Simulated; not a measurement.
# Dielectric response of AlN (110) films, part 5 of 7

How well do thin zincblende AlN (110) films screen a perpendicular field?

Plane-wave DFT, PBEsol, built-in PAW.

So far. Step 25 (Single point, 18 atoms, units 9, field 0.05 V/Å): The dipole is 0.0448 e·Å, and the gap on the mesh 2.618 eV. Step 26 (Atoms held, 18 atoms, units 9, field -0.05 V/Å): The dipole is -0.0448 e·Å, and the gap on the mesh 2.618 eV.

### 27. Response with the atoms held, 18 atoms, units 9

This step: plane-wave DFT, PBEsol, built-in PAW; response to a field along the normal, atoms held.

Local field over the applied field, running mean. From the potentials at -0.05 and 0.05 V/Å; running mean over 1.549 Å, taken twice. The local field over applied field by z:

z (Å), local field over applied field and a bar from the least value:
```
      4.5      0.999 ##############################
      5.0      0.997 ##############################
      5.5      0.992 ##############################
      6.0      0.976 #############################
      6.5      0.938 ############################
      7.0      0.856 #########################
      7.5      0.718 ####################
      8.0      0.539 ##############
      8.5      0.357 #######
      9.0      0.223 ##
      9.5      0.160 
     10.0      0.157 
     10.5      0.179 #
     11.0      0.198 ##
     11.5      0.205 ##
     12.0      0.204 ##
     12.5      0.204 ##
     13.0      0.206 ##
     13.5      0.210 ##
     14.0      0.212 ##
     14.5      0.213 ##
     15.0      0.213 ##
     15.5      0.213 ##
     16.0      0.213 ##
     16.5      0.212 ##
     17.0      0.209 ##
     17.5      0.205 ##
     18.0      0.204 ##
     18.5      0.204 ##
     19.0      0.204 ##
     19.5      0.195 #
     20.0      0.174 #
     20.5      0.154 
     21.0      0.168 
     21.5      0.247 ###
     22.0      0.395 #########
     22.5      0.581 ###############
     23.0      0.753 #####################
     23.5      0.880 ##########################
     24.0      0.950 ############################
     24.5      0.981 #############################
     25.0      0.993 ##############################
     25.5      0.998 ##############################
     26.0      0.999 ##############################
```

The induced dipole is that of a conductor 11.96 Å thick.

### 28. Relaxing the film, 24 atoms, units 12

This step: plane-wave DFT, PBEsol, built-in PAW.

System of this step: AlN (110), 12 units. The cell holds 24 atoms: 12 Al and 12 N. Cell: a = 3.097 Å, b = 4.380 Å, c = 35.034 Å, α = 90.0°, β = 90.0°, γ = 90.0°. It derives from AlN (zincblende AlN). Vacuum lies along c.

The next thickness, treated alike, so that differences show the interior and the faces cancel.

input.yaml reads:

```yaml
crystal:
  lattice:
    - [3.0971277, 0.0, 0.0]
    - [0.0, 4.38, 0.0]
    - [0.0, 0.0, 35.0342023588]
  atoms:
    - { symbol: Al, position: [0.5, 0.5, 0.2568918198] }
    - { symbol: "N", position: [0.0, 0.75, 0.2568918198] }
    - { symbol: Al, position: [0.0, 0.0, 0.3010933071] }
    - { symbol: "N", position: [0.5, 0.25, 0.3010933071] }
    - { symbol: Al, position: [0.5, 0.5, 0.3452947944] }
    - { symbol: "N", position: [0.0, 0.75, 0.3452947944] }
    - { symbol: Al, position: [0.0, 0.0, 0.3894962817] }
    - { symbol: "N", position: [0.5, 0.25, 0.3894962817] }
    - { symbol: Al, position: [0.5, 0.5, 0.433697769] }
    - { symbol: "N", position: [0.0, 0.75, 0.433697769] }
    - { symbol: Al, position: [0.0, 0.0, 0.4778992563] }
    - { symbol: "N", position: [0.5, 0.25, 0.4778992563] }
    - { symbol: Al, position: [0.5, 0.5, 0.5221007437] }
    - { symbol: "N", position: [0.0, 0.75, 0.5221007437] }
    - { symbol: Al, position: [0.0, 0.0, 0.566302231] }
    - { symbol: "N", position: [0.5, 0.25, 0.566302231] }
    - { symbol: Al, position: [0.5, 0.5, 0.6105037183] }
    - { symbol: "N", position: [0.0, 0.75, 0.6105037183] }
    - { symbol: Al, position: [0.0, 0.0, 0.6547052056] }
    - { symbol: "N", position: [0.5, 0.25, 0.6547052056] }
    - { symbol: Al, position: [0.5, 0.5, 0.6989066929] }
    - { symbol: "N", position: [0.0, 0.75, 0.6989066929] }
    - { symbol: Al, position: [0.0, 0.0, 0.7431081802] }
    - { symbol: "N", position: [0.5, 0.25, 0.7431081802] }
kpoints:
  mp_grid: { grid: [8, 6, 1] }
hamiltonian:
  xc: pbesol
scf:
  occupations: { method: fixed }
  convergence: { dr2_threshold: 1.0e-09 }
efield:
  axis: 3
  dipole_correction: true
  ramp_position: 0.97
  ramp_width: 0.06
relax:
  f_tol: 0.003
  max_steps: 100
output:
  write_potential: true
  write_density: true
  volumetric_format: npy
```

Run with:

```sh
$ dft run input.yaml --threads 4 --pin off --max-ram 16384MiB --backend cpu --events-out ev --progress --plain --runs-dir out
```

Numbers of over 12 decimals in the logs are rounded to 6 here.

The log of the run:

```text
[...]
Crystal: 24 atoms, lattice volume = 475.254 Å³
Basis set: ecut = 420 eV, 9249 PW (Γ), exchange–correlation on 48×60×480 points (8 copies of the dense FFT grid, shifted against one another)
Bands: 72, of which v1, the nominal top of the filled ones, is band 48 counted from 1 (47 counted from 0)
Symmetry: 2 space group operations
[...]
- { symbol: Al, position: [0.5, 0.496905, 0.610534] }
    - { symbol: N, position: [0.0, 0.746893, 0.610373] }
    - { symbol: Al, position: [0.0, -0.00213669, 0.654244] }
    - { symbol: N, position: [0.5, 0.248321, 0.654699] }
    - { symbol: Al, position: [0.5, 0.497544, 0.700117] }
    - { symbol: N, position: [0.0, 0.743813, 0.698976] }
    - { symbol: Al, position: [0.0, 0.040122, 0.737219] }
    - { symbol: N, position: [0.5, 0.239221, 0.742612] }
[key lines of the parts left out:]
SCF converged after 7 iterations
Free energy (F): -10866.860763 eV
Fermi energy:    1.178710 eV
Dipole field:    D = 0.000000 V/Å  (p = 0.000000 e·Å, saw-weighted, corrected)
Work function:   Φ+ = 5.7205 eV   Φ− = 5.7205 eV
```

Run time: 2.1 min. Hardware: 4 threads of Arm Neoverse V1, shared host; peak memory 1.2 GiB.

The relaxation took 7 steps and lowered the energy by 0.94 eV; the largest force on the free atoms ends at 7.1e-4 eV/Å.

The gap is 2.75 eV, with the valence edge 5.72 eV and the conduction edge 2.97 eV under the upper vacuum level.

### 29. Single point on the relaxed film, 24 atoms, units 12

The next thickness, treated alike, so that differences show the interior and the faces cancel.

input.yaml reads:

```yaml
crystal:
  lattice:
    - [3.0971277, 0.0, 0.0]
    - [0.0, 4.38, 0.0]
    - [0.0, 0.0, 35.0342023588]
  atoms:
    - { symbol: Al, position: [0.5, 0.5401224568, 0.2627812738] }
    - { symbol: "N", position: [0.0, 0.7392210271, 0.2573877845] }
    - { symbol: Al, position: [0.0, -0.0024556477, 0.2998833976] }
    - { symbol: "N", position: [0.5, 0.2438134699, 0.3010239736] }
    - { symbol: Al, position: [0.5, 0.4978633116, 0.3457557581] }
    - { symbol: "N", position: [0.0, 0.7483210263, 0.3453005956] }
    - { symbol: Al, position: [0.0, -0.0030949604, 0.3894661965] }
    - { symbol: "N", position: [0.5, 0.2468928851, 0.389626623] }
    - { symbol: Al, position: [0.5, 0.4974623104, 0.4337830325] }
    - { symbol: "N", position: [0.0, 0.7472705992, 0.4337435685] }
    - { symbol: Al, position: [0.0, -0.0026466624, 0.477904686] }
    - { symbol: "N", position: [0.5, 0.2472301927, 0.4779219275] }
    - { symbol: Al, position: [0.5, 0.4973533373, 0.5220953141] }
    - { symbol: "N", position: [0.0, 0.7472301923, 0.5220780726] }
    - { symbol: Al, position: [0.0, -0.0025376906, 0.5662169675] }
    - { symbol: "N", position: [0.5, 0.2472705983, 0.5662564316] }
    - { symbol: Al, position: [0.5, 0.4969050384, 0.6105338036] }
    - { symbol: "N", position: [0.0, 0.7468928838, 0.610373377] }
    - { symbol: Al, position: [0.0, -0.0021366902, 0.6542442418] }
    - { symbol: "N", position: [0.5, 0.2483210243, 0.6546994044] }
    - { symbol: Al, position: [0.5, 0.4975443506, 0.7001166024] }
    - { symbol: "N", position: [0.0, 0.7438134678, 0.6989760264] }
    - { symbol: Al, position: [0.0, 0.0401224543, 0.7372187262] }
    - { symbol: "N", position: [0.5, 0.239221025, 0.7426122154] }
kpoints:
  mp_grid: { grid: [8, 6, 1] }
hamiltonian:
  xc: pbesol
scf:
  occupations: { method: fixed }
  convergence: { dr2_threshold: 1.0e-09 }
efield:
  axis: 3
  dipole_correction: true
  ramp_position: 0.97
  ramp_width: 0.06
output:
  eigenvalues: true
  write_potential: true
  write_density: true
  volumetric_format: npy
```

The log of the run:

```text
[...]
Crystal: 24 atoms, lattice volume = 475.254 Å³
Basis set: ecut = 420 eV, 9249 PW (Γ)
Bands: 72, of which v1, the nominal top of the filled ones, is band 48 counted from 1 (47 counted from 0)
Symmetry: 2 space group operations
k-points: 20 of 48 (time reversal used)
[...]
k-point 0: bands = [... 44 lower, 0.6474, 0.6557, 0.8722, 0.8929, 3.9755, 4.0193, 4.1117, 4.6126, ... 20 higher]
  k-point 1: bands = [... 44 lower, 0.5155, 0.5233, 0.8496, 0.8599, 4.3582, 4.3776, 4.5081, 4.9681, ... 20 higher]
  k-point 2: bands = [... 44 lower, 0.2921, 0.3133, 0.8527, 0.8535, 4.8836, 4.8896, 5.5238, 5.9218, ... 20 higher]
  k-point 19: bands = [... 44 lower, 0.1487, 0.1487, 1.1787, 1.1787, 5.4403, 5.4403, 6.6532, 6.6532, ... 20 higher]
[key lines of the parts left out:]
SCF converged after 11 iterations
Free energy (F): -10866.860790 eV
Fermi energy:    1.178732 eV
Dipole field:    D = 0.000000 V/Å  (p = 0.000000 e·Å, saw-weighted, corrected)
Work function:   Φ+ = 5.7204 eV   Φ− = 5.7205 eV
```

Wall time 35 s (4 threads); peak memory 1.4 GiB; 2.3 min of CPU time.

The gap is 2.75 eV, with the valence edge 5.72 eV and the conduction edge 2.97 eV under the upper vacuum level.

### 30. Single point, 24 atoms, units 12, field 0.05 V/Å

Edit input.yaml of step 29 so:

```diff
@@ -36,3 +36,3 @@
   occupations: { method: fixed }
-  convergence: { dr2_threshold: 1.0e-09 }
+  convergence: { dr2_threshold: 1.0e-10 }
 efield:
@@ -42,4 +42,4 @@
   ramp_width: 0.06
+  amplitude: 0.05
 output:
-  eigenvalues: true
   write_potential: true
```

The log of the run:

```text
[...]
Crystal: 24 atoms, lattice volume = 475.254 Å³
Basis set: ecut = 420 eV, 9249 PW (Γ)
Bands: 72, of which v1, the nominal top of the filled ones, is band 48 counted from 1 (47 counted from 0)
Symmetry: 2 space group operations
k-points: 20 of 48 (time reversal used)
[...]
k-point 0: bands = [... 44 lower, 0.6406, 0.6954, 0.8069, 0.9595, 3.9140, 4.0530, 4.1347, 4.6133, ... 20 higher]
  k-point 1: bands = [... 44 lower, 0.5248, 0.5679, 0.7827, 0.9286, 4.2811, 4.4310, 4.5267, 4.9691, ... 20 higher]
  k-point 2: bands = [... 44 lower, 0.3226, 0.3383, 0.7738, 0.9326, 4.7858, 4.9864, 5.5187, 5.9228, ... 20 higher]
  k-point 19: bands = [... 44 lower, 0.1269, 0.1889, 1.0963, 1.2612, 5.3483, 5.5320, 6.6233, 6.6731, ... 20 higher]
[key lines of the parts left out:]
SCF converged after 14 iterations
Free energy (F): -10866.862252 eV
Fermi energy:    1.261207 eV
Dipole field:    D = 0.022261 V/Å  (p = 0.058467 e·Å, saw-weighted, corrected)
```

Run time: 38 s. Hardware: 4 threads; peak memory 1.4 GiB; 2.5 min of CPU time.

The dipole is 0.0585 e·Å, and the gap on the mesh 2.628 eV.

### 31. Single point, 24 atoms, units 12, field -0.05 V/Å

Edit input.yaml of step 30 so:

```diff
@@ -42,3 +42,3 @@
   ramp_width: 0.06
-  amplitude: 0.05
+  amplitude: -0.05
 output:
```

The log of the run:

```text
[...]
Crystal: 24 atoms, lattice volume = 475.254 Å³
Basis set: ecut = 420 eV, 9249 PW (Γ)
Bands: 72, of which v1, the nominal top of the filled ones, is band 48 counted from 1 (47 counted from 0)
Symmetry: 2 space group operations
k-points: 20 of 48 (time reversal used)
[...]
k-point 0: bands = [... 44 lower, 0.6406, 0.6954, 0.8069, 0.9595, 3.9140, 4.0530, 4.1347, 4.6133, ... 20 higher]
  k-point 1: bands = [... 44 lower, 0.5248, 0.5679, 0.7827, 0.9286, 4.2811, 4.4310, 4.5267, 4.9691, ... 20 higher]
  k-point 2: bands = [... 44 lower, 0.3226, 0.3383, 0.7738, 0.9326, 4.7858, 4.9864, 5.5187, 5.9228, ... 20 higher]
  k-point 19: bands = [... 44 lower, 0.1269, 0.1889, 1.0963, 1.2612, 5.3483, 5.5320, 6.6233, 6.6731, ... 20 higher]
[key lines of the parts left out:]
SCF converged after 14 iterations
Free energy (F): -10866.862252 eV
Fermi energy:    1.261207 eV
Dipole field:    D = -0.022261 V/Å  (p = -0.058467 e·Å, saw-weighted, corrected)
```

The job ended after 39 s (4 threads; peak memory 1.4 GiB).

The dipole is -0.0585 e·Å, and the gap on the mesh 2.628 eV.

### 32. Response with the atoms held, 24 atoms, units 12

This step: plane-wave DFT, PBEsol, built-in PAW; response to a field along the normal, atoms held.

Local field over the applied field, running mean. From the potentials at -0.05 and 0.05 V/Å; running mean over 1.549 Å, taken twice. Table of local field over applied field by z:

| z (Å) | local field over applied field |
| --- | --- |
| 5 | 0.997 |
| 6 | 0.976 |
| 7 | 0.857 |
| 8 | 0.540 |
| 9 | 0.224 |
| 10 | 0.157 |
| 11 | 0.198 |
| 12 | 0.204 |
| 13 | 0.206 |
| 14 | 0.213 |
| 15 | 0.214 |
| 16 | 0.214 |
| 17 | 0.215 |
| 18 | 0.215 |
| 19 | 0.214 |
| 20 | 0.214 |
| 21 | 0.213 |
| 22 | 0.206 |
| 23 | 0.204 |
| 24 | 0.199 |
| 25 | 0.159 |
| 26 | 0.217 |
| 27 | 0.527 |
| 28 | 0.849 |
| 29 | 0.975 |
| 30 | 0.997 |

The induced dipole is that of a conductor 15.60 Å thick.

### 33. Relaxing in the field, 24 atoms, units 12, field 0.05 V/Å

This step: plane-wave DFT, PBEsol, built-in PAW.

The same pair of relaxations in the field for this thickness.

Edit input.yaml of step 31 so:

```diff
@@ -42,3 +42,6 @@
   ramp_width: 0.06
-  amplitude: -0.05
+  amplitude: 0.05
+relax:
+  f_tol: 0.0006
+  max_steps: 70
 output:
```

The log of the run:

```text
[...]
Crystal: 24 atoms, lattice volume = 475.254 Å³
Basis set: ecut = 420 eV, 9249 PW (Γ), exchange–correlation on 48×60×480 points (8 copies of the dense FFT grid, shifted against one another)
Bands: 72, of which v1, the nominal top of the filled ones, is band 48 counted from 1 (47 counted from 0)
Symmetry: 2 space group operations
k-points: 20 of 48 (time reversal used)
[...]
- { symbol: Al, position: [0.5, 0.496748, 0.610548] }
    - { symbol: N, position: [0.0, 0.746741, 0.610361] }
    - { symbol: Al, position: [0.0, -0.00236868, 0.654265] }
    - { symbol: N, position: [0.5, 0.248083, 0.654677] }
    - { symbol: Al, position: [0.5, 0.497232, 0.700123] }
    - { symbol: N, position: [0.0, 0.743528, 0.698969] }
    - { symbol: Al, position: [0.0, 0.039702, 0.737254] }
    - { symbol: N, position: [0.5, 0.238819, 0.742577] }
[key lines of the parts left out:]
SCF converged after 7 iterations
Free energy (F): -10866.862414 eV
Fermi energy:    1.222990 eV
Dipole field:    D = 0.025141 V/Å  (p = 0.066030 e·Å, saw-weighted, corrected)
```

Elapsed: 79 s, on 4 threads; peak memory 1.2 GiB; 5.2 min of CPU time.

The relaxation took 4 steps and lowered the energy by 1.9e-4 eV; the largest force on the free atoms ends at 4.2e-4 eV/Å.

The dipole is 0.0660 e·Å, and the gap on the mesh 2.684 eV.

### 34. Relaxing in the field, 24 atoms, units 12, field -0.05 V/Å

The opposite sign, again from the field-free geometry; the difference of the two cancels what relaxes without a field.

Edit input.yaml of step 33 so:

```diff
@@ -42,3 +42,3 @@
   ramp_width: 0.06
-  amplitude: 0.05
+  amplitude: -0.05
 relax:
```

The log of the run:

```text
[...]
Crystal: 24 atoms, lattice volume = 475.254 Å³
Basis set: ecut = 420 eV, 9249 PW (Γ), exchange–correlation on 48×60×480 points (8 copies of the dense FFT grid, shifted against one another)
Bands: 72, of which v1, the nominal top of the filled ones, is band 48 counted from 1 (47 counted from 0)
Symmetry: 2 space group operations
k-points: 20 of 48 (time reversal used)
[...]
- { symbol: Al, position: [0.5, 0.497071, 0.610521] }
    - { symbol: N, position: [0.0, 0.747058, 0.610387] }
    - { symbol: Al, position: [0.0, -0.00190985, 0.654223] }
    - { symbol: N, position: [0.5, 0.248559, 0.654721] }
    - { symbol: Al, position: [0.5, 0.497855, 0.700109] }
    - { symbol: N, position: [0.0, 0.744092, 0.698982] }
    - { symbol: Al, position: [0.0, 0.040511, 0.737181] }
    - { symbol: N, position: [0.5, 0.239585, 0.742647] }
[key lines of the parts left out:]
SCF converged after 7 iterations
Free energy (F): -10866.862414 eV
Fermi energy:    1.222990 eV
Dipole field:    D = -0.025141 V/Å  (p = -0.066030 e·Å, saw-weighted, corrected)
```

Wall time 80 s (4 threads); peak memory 1.2 GiB; 5.2 min of CPU time.

The relaxation took 4 steps and lowered the energy by 1.9e-4 eV; the largest force on the free atoms ends at 4.2e-4 eV/Å.

The dipole is -0.0660 e·Å, and the gap on the mesh 2.684 eV.

### 35. Response with the atoms relaxed, 24 atoms, units 12

This step: plane-wave DFT, PBEsol, built-in PAW; response to a field along the normal, atoms relaxed.

Local field over the applied field, running mean. From the potentials at -0.05 and 0.05 V/Å; running mean over 1.549 Å, taken twice. Table of local field over applied field by z:

| z (Å) | local field over applied field |
| --- | --- |
| 5 | 0.997 |
| 6 | 0.979 |
| 7 | 0.853 |
| 8 | 0.471 |
| 9 | 0.106 |
| 10 | 0.0328 |
| 11 | 0.139 |
| 12 | 0.112 |
| 13 | 0.0981 |
| 14 | 0.122 |
| 15 | 0.115 |
| 16 | 0.107 |
| 17 | 0.116 |
| 18 | 0.116 |
| 19 | 0.108 |
| 20 | 0.115 |
| 21 | 0.123 |
| 22 | 0.0995 |
| 23 | 0.111 |
| 24 | 0.142 |
| 25 | 0.0385 |
| 26 | 0.0989 |
| 27 | 0.456 |
| 28 | 0.843 |
| 29 | 0.978 |
| 30 | 0.997 |

The induced dipole is that of a conductor 17.62 Å thick.

(Part 5 of 7 ends here.)

[Logs are printed without paths, hosts, clocks, repeated set-up lines and the standing remarks that a program may print on its own settings, such as how far it seeks lower states.]

[Hosts, paths, dates, database ids (printed as entryN), source tags and the programs' standing remarks are cut or masked in the printed files.]

[Maps of the electrostatic potential energy from the program leave out the sawtooth potential of an applied field or a dipole correction, so their vacuum need not be flat; planar profiles and work functions include it.]
